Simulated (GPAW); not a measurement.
# Collinear magnetic orders of Co3 Ru6 Co3 0001 with GPAW

Does Co3 Ru6 Co3 0001 prefer parallel or opposed moments, or none?

Method: PBE; plane waves with GPAW's PAW setups, scalar-relativistic, in GPAW 26.7.0.

## (1) The starting structure

The cell holds 12 atoms: 6 Co and 6 Ru. Its edges and angles: a = 2.706 Å, b = 2.706 Å, c = 33.620 Å, α = 90.0°, β = 90.0°, γ = 120.0°. ideal sites on the substrate's mesh, layer spacings from atomic volumes, unrelaxed, 12 A of vacuum. Vacuum lies along c.

## (2) Start 1: ferro ++++++

The parallel start comes first: it fits the smallest cell, keeps the most symmetry and shows whether parallel moments form.

The input, order1.py:

```python
import json
import numpy as np
from ase import Atoms
from ase.parallel import paropen, parprint
from gpaw import GPAW

atoms = Atoms(['Co', 'Co', 'Co', 'Ru', 'Ru', 'Ru', 'Ru', 'Ru', 'Ru', 'Co', 'Co', 'Co'],
    cell=[[2.706, 0.0, 0.0],
         [-1.353, 2.343465, 0.0],
         [0.0, 0.0, 33.6198]],
    scaled_positions=[[0.0, 0.0, 0.178466],
         [0.333333, 0.666667, 0.230531],
         [0.0, 0.0, 0.282595],
         [0.333333, 0.666667, 0.340523],
         [0.0, 0.0, 0.404314],
         [0.333333, 0.666667, 0.468105],
         [0.0, 0.0, 0.531895],
         [0.333333, 0.666667, 0.595686],
         [0.0, 0.0, 0.659477],
         [0.333333, 0.666667, 0.717405],
         [0.0, 0.0, 0.769469],
         [0.333333, 0.666667, 0.821534]],
    pbc=True,
    magmoms=[1.8, 1.8, 1.8, 0.0, 0.0, 0.0, 0.0, 0.0, 0.0, 1.8, 1.8, 1.8])
atoms.calc = GPAW(mode={'name': 'pw', 'ecut': 450},
    xc='PBE',
    kpts={'size': (20, 20, 1), 'gamma': True},
    occupations={'name': 'fermi-dirac', 'width': 0.05},
    convergence={'density': 1e-05, 'energy': 1e-05},
    maxiter=250,
    mixer={'name': 'pulay', 'beta': 0.03, 'nmaxold': 8, 'weight': 100},
    symmetry={'tolerance': 1e-4},
    txt='order1.txt')
e = atoms.get_potential_energy(force_consistent=True)
res = {'free_energy': e, 'energy_sigma0': atoms.get_potential_energy(), 'fermi_energy': atoms.calc.get_fermi_level()}
res['moments'] = atoms.get_magnetic_moments().tolist()
res['total'] = atoms.get_magnetic_moment()
parprint('site moments (muB):', np.round(res['moments'], 3))
parprint(f"total moment: {res['total']:.3f} muB")
parprint(f'free energy: {e:.6f} eV')
atoms.calc.write('order1.gpw')
with paropen('results.json', 'w') as f:
    json.dump(res, f)
```

On the command line:

```sh
> OMP_NUM_THREADS=1 mpirun -n 8 gpaw python order1.py > order1.log
```

Numbers of over 12 decimals in the logs are rounded to 6 here.

The program printed:

```text
site moments (muB): [ 1.825  1.719  1.352 -0.005 -0.046  0.01   0.01  -0.046 -0.005  1.352
  1.719  1.825]
total moment: 9.453 muB
free energy: -102.082244 eV

--- order1.txt ---
Input parameters:
  mode=PW(ecut=450),
  convergence={'density': 1e-05, 'energy': 1e-05},
  kpts=MonkhorstPack(size=(20, 20, 1), gamma=True),
  maxiter=250,
  mixer=Pulay(name='pulay', nmaxold=8, beta=0.03, weight=100, sigma=0.015, g_ss=None),
  occupations=Occupations(name='fermi-dirac', width=0.05),
  symmetry=Symmetry(tolerance=0.0001),
  xc=XC(name='PBE')

Diagonalizing LCAO Hamiltonian
Converting LCAO to pw mode

        Co

       Co

        Co

       Ru

        Ru

       Ru

        Ru

       Ru

        Ru

       Co

        Co

       Co

Atoms  # Å, Bohr magnetons
|    | symbol |         x |        y |         z |    initial magnetic moments |
|----|--------|-----------|----------|-----------|-----------------------------|
|  0 |     Co |  0.000000 | 0.000000 |  5.999991 | ( 0.0000,  0.0000,  1.8000) |
|  1 |     Co | -0.000001 | 1.562311 |  7.750406 | ( 0.0000,  0.0000,  1.8000) |
|  2 |     Co |  0.000000 | 0.000000 |  9.500787 | ( 0.0000,  0.0000,  1.8000) |
|  3 |     Ru | -0.000001 | 1.562311 | 11.448315 | ( 0.0000,  0.0000,  0.0000) |
|  4 |     Ru |  0.000000 | 0.000000 | 13.592956 | ( 0.0000,  0.0000,  0.0000) |
|  5 |     Ru | -0.000001 | 1.562311 | 15.737596 | ( 0.0000,  0.0000,  0.0000) |
|  6 |     Ru |  0.000000 | 0.000000 | 17.882204 | ( 0.0000,  0.0000,  0.0000) |
|  7 |     Ru | -0.000001 | 1.562311 | 20.026844 | ( 0.0000,  0.0000,  0.0000) |
|  8 |     Ru |  0.000000 | 0.000000 | 22.171485 | ( 0.0000,  0.0000,  0.0000) |
|  9 |     Co | -0.000001 | 1.562311 | 24.119013 | ( 0.0000,  0.0000,  1.8000) |
| 10 |     Co |  0.000000 | 0.000000 | 25.869394 | ( 0.0000,  0.0000,  1.8000) |
| 11 |     Co | -0.000001 | 1.562311 | 27.619809 | ( 0.0000,  0.0000,  1.8000) |

Unit cell  # Å
| periodic |         x |        y |         z |   lengths |     angles |
|----------|-----------|----------|-----------|-----------|------------|
|      yes |  2.706000 | 0.000000 |  0.000000 |  2.706000 |  90.000000 |
|      yes | -1.353000 | 2.343465 |  0.000000 |  2.706000 |  90.000000 |
|      yes |  0.000000 | 0.000000 | 33.619800 | 33.619800 | 119.999997 |

Number of symmetries: 6

BZ-sampling:
  Number of BZ points: 400
  Number of IBZ points: 44

  Monkhorst-Pack size: [20, 20, 1]
  Monkhorst-Pack shift: [0.025, 0.025, 0.0]

K-points  # in reciprocal-cell coordinates
|     |                                coordinates |     weight |
|-----|--------------------------------------------|------------|
|   0 | ( -0.00000000,  -0.00000000,   0.00000000) | 0.00250000 |
|   1 | (  0.05000000,  -0.00000000,   0.00000000) | 0.01500000 |
|   2 | (  0.10000000,  -0.05000000,   0.00000000) | 0.01500000 |
|   3 | (  0.10000000,  -0.00000000,   0.00000000) | 0.01500000 |
|   4 | (  0.15000000,  -0.05000000,   0.00000000) | 0.03000000 |
|   5 | (  0.15000000,  -0.00000000,   0.00000000) | 0.01500000 |
|   6 | (  0.20000000,  -0.10000000,   0.00000000) | 0.01500000 |
|   7 | (  0.20000000,  -0.05000000,   0.00000000) | 0.03000000 |
|   8 | (  0.20000000,  -0.00000000,   0.00000000) | 0.01500000 |
|   9 | (  0.25000000,  -0.10000000,   0.00000000) | 0.03000000 |
| ... |                                            |            |
|  43 | (  0.50000000,   0.50000000,   0.00000000) | 0.00750000 |

Plane wave coefficients: 4689
Cutoff: 450.000000 eV

Spin-components: 2 (collinear spins)
Bands:           101
Projectors:      72
Spin-degeneracy: 1
Datatype:        complex128

Parallelization:
  kpt:    8
  domain: 1
  band:   1

Density:
  Valence electrons: 150.0
  Components: 2
  Grid points: [ 14  14 168]
  Charge: 0.0  # |e|

Potential:
  Grid points: [ 14  14 168]

species:
  Co:
    name:    Cobalt
    Z:       27.0
    valence: 9
    core:    18
    charge:  0.0  # [|e|]
    compensation charges:
      type: gauss
      rc: 0.32  # [Å]
      lmax: 2
    cutoffs:
      filter: 1.87  # [Å]
      core: 2.55  # [Å]
    projectors
    | kind |    occ | energy [eV] | rcut [Å] |
    |------|--------|-------------|----------|
    |   4s |  2.000 |      -5.469 |    1.005 |
    |   4p |  0.000 |      -1.277 |    1.058 |
    |   3d |  7.000 |      -8.205 |    1.005 |
    |    s |        |      21.742 |    1.005 |
    |    p |        |      25.934 |    1.058 |
    |    d |        |      19.007 |    1.005 |

    Using partial waves for Co as LCAO basis

  Ru:
    name:    Ruthenium
    Z:       44.0
    valence: 16
    core:    28
    charge:  0.0  # [|e|]
    compensation charges:
      type: gauss
      rc: 0.39  # [Å]
      lmax: 2
    cutoffs:
      filter: 2.16  # [Å]
      core: 1.30  # [Å]
    projectors
    | kind |    occ | energy [eV] | rcut [Å] |
    |------|--------|-------------|----------|
    |   4s |  2.000 |     -76.316 |    1.281 |
    |   5s |  1.000 |      -4.236 |    1.281 |
    |   4p |  6.000 |     -46.423 |    1.286 |
    |   5p |  0.000 |      -0.913 |    1.286 |
    |   4d |  7.000 |      -5.203 |    1.254 |
    |    d |        |      22.008 |    1.254 |

    Using partial waves for Ru as LCAO basis

Reference energy: -966887.009332  # eV

eigensolver:
  PPCG
  Converge bands: occupied
  niter=2

density mixing:
  Pulay-Mixer
  Linear mixing parameters: 0.03
  Old densities: 8
  Fourier metric: weight=100, sigma=0.015

occupation numbers:
  Fermi-Dirac:
    width: 0.0500  # eV

poisson solver:
  ecut: 3600.000000  # eV

xc functional:
  name: PBE with 2 nearest neighbor stencil

convergence criteria:
- Maximum integral of absolute [dens]ity change: 1e-05 electrons / valence electron
- Maximum [total energy] change in last 3 cyles: 1e-05 eV / valence electron
- Maximum integral of absolute [eigenst]ate change: 4e-08 eV^2 / valence electron
maximum number of iterations: 250

SCF iterations
|iter     |      energy | eigst |  dens |  magmom |
|---------|-------------|-------|-------|---------|
|iter:   1|       0s | -126.265139 | +0.32 |       | +10.8161|
|iter:   2|      25s | -504.128568 | +0.88 | -0.63 | +10.5417|
|iter:   3|      46s | -120.441310 | +0.23 | -0.34 | +10.4843|
|iter:   4|      68s | -106.959129 | -1.04 | -0.81 | +10.4983|
|iter:   5|      89s | -111.074831 | -1.88 | -1.09 | +10.4587|
|iter:   6|     112s | -106.319670 | -2.35 | -0.83 | +10.4278|
|iter:   7|     136s | -105.881603 | -2.14 | -1.05 | +10.3698|
|iter:   8|     158s | -104.248083 | -1.60 | -1.13 | +10.1053|
|iter:   9|     178s | -103.327210 | -2.26 | -1.19 | +10.0225|
|iter:  10|     201s | -102.164665 | -1.94 | -1.27 |  +9.8615|
[... 44 iterations left out ...]
|iter:  55|    1125s | -102.030297c| -7.65c| -4.39 |  +9.4525|
|iter:  56|    1135s | -102.030298c| -7.94c| -4.51 |  +9.4526|
|iter:  57|    1147s | -102.030297c| -8.34c| -4.62 |  +9.4526|
|iter:  58|    1158s | -102.030297c| -8.52c| -4.68 |  +9.4527|
|iter:  59|    1167s | -102.030297c| -8.71c| -4.74 |  +9.4528|
|iter:  60|    1177s | -102.030297c| -8.76c| -4.80 |  +9.4528|
|iter:  61|    1186s | -102.030297c| -8.91c| -4.89 |  +9.4528|
|iter:  62|    1196s | -102.030297c| -9.16c| -4.96 |  +9.4528|
|iter:  63|    1206s | -102.030297c| -9.31c| -4.99 |  +9.4528|
|iter:  64|    1215s | -102.030297c| -9.08c| -5.02c|  +9.4526|

Converged in 64 steps
Energy contributions relative to reference atoms: (reference = -966887.009332)

Energy contributions:
  Kinetic:          38.875403
  Coulomb:         -51.609157
  Zero:              0.382797
  External:          0.000000
  Xc:              -89.627393
  Entropy:          -0.103893
  Spinorbit:         0.000000
  ----------------------------
  Free energy:    -102.082244
  Extrapolated:   -102.030297

dipole moment: (-40.841986, -34.511599, -0.000104)  # |e|*Ang

Total magnetic moment: (0.000000, 0.000000, 9.452636)

Local magnetic moments
|        x |        y |         z |
|----------|----------|-----------|
| 0.000000 | 0.000000 |  1.824507 |  # Co   0
| 0.000000 | 0.000000 |  1.718722 |  # Co   1
| 0.000000 | 0.000000 |  1.352019 |  # Co   2
| 0.000000 | 0.000000 | -0.005460 |  # Ru   3
| 0.000000 | 0.000000 | -0.045702 |  # Ru   4
| 0.000000 | 0.000000 |  0.009895 |  # Ru   5
| 0.000000 | 0.000000 |  0.009901 |  # Ru   6
| 0.000000 | 0.000000 | -0.045701 |  # Ru   7
| 0.000000 | 0.000000 | -0.005462 |  # Ru   8
| 0.000000 | 0.000000 |  1.351983 |  # Co   9
| 0.000000 | 0.000000 |  1.718715 |  # Co  10
| 0.000000 | 0.000000 |  1.824507 |  # Co  11

Fermi level: 7.054
Eigenvalues  # (at kpt = [-0.000, -0.000, 0.000])
| band index |      eig [eV] | occ [0-1] |      eig [eV] | occ [0-1] |
|------------|---------------|-----------|---------------|-----------|
|          0 |       -66.069 |     1.000 |       -66.078 |     1.000 |
|        ... |               |           |               |           |
|         74 |         5.890 |     1.000 |         6.980 |     0.814 |
|         75 |         5.906 |     1.000 |         6.980 |     0.814 |
|         76 |         5.906 |     1.000 |         7.016 |     0.679 |
|         77 |         6.145 |     1.000 |         7.100 |     0.285 |
|         78 |         6.145 |     1.000 |         7.363 |     0.002 |
|         79 |         6.324 |     1.000 |         7.363 |     0.002 |
|         80 |         6.324 |     1.000 |         7.604 |     0.000 |
|         81 |         6.405 |     1.000 |         7.604 |     0.000 |
|         82 |         6.405 |     1.000 |         7.640 |     0.000 |
|         83 |         6.604 |     1.000 |         7.791 |     0.000 |
|         84 |         6.799 |     0.994 |         7.791 |     0.000 |
|         85 |         6.799 |     0.994 |         8.035 |     0.000 |
|         86 |         7.360 |     0.002 |         8.035 |     0.000 |
|         87 |         7.360 |     0.002 |         8.036 |     0.000 |
|         88 |         7.489 |     0.000 |         8.036 |     0.000 |
|        ... |               |           |               |           |
|        100 |        15.943 |     0.000 |        16.189 |     0.000 |

No gap
No difference between direct/indirect transitions
```

Wall time 21 min (8 MPI ranks of Intel Xeon at 2.50GHz (Skylake/Cascade Lake), shared host); peak memory 2.8 GiB; 2.5 h of CPU time.

Spin moment in the augmentation sphere by atom:

| atom | spin moment in the augmentation sphere (μB) |
| --- | --- |
| Co1 | 1.82 |
| Co2 | 1.72 |
| Co3 | 1.35 |
| Ru4 | -0.01 |
| Ru5 | -0.05 |
| Ru6 | 0.01 |
| Ru7 | 0.01 |
| Ru8 | -0.05 |
| Ru9 | -0.01 |
| Co10 | 1.35 |
| Co11 | 1.72 |
| Co12 | 1.82 |

Numbers from this step:

```yaml
magnetization: 9.453 μB
final_state: ferromagnetic
```

After 64 cycles the largest moment stands at 1.82 μB.

(Continued in part 2 of 2.)

[Logs and program files are shortened in this print: banners, set-up blocks, solver, clock and traceback lines can be left out without a mark of their own.]

[Logs are printed without paths, hosts, clocks, repeated set-up lines and the standing remarks that a program may print on its own settings, such as how far it seeks lower states.]

[Hosts, paths, dates, database ids (printed as entryN), source tags and the programs' standing remarks are cut or masked in the printed files.]

[Where a cell is said to come from a database of computed structures, the database is the Materials Project.]
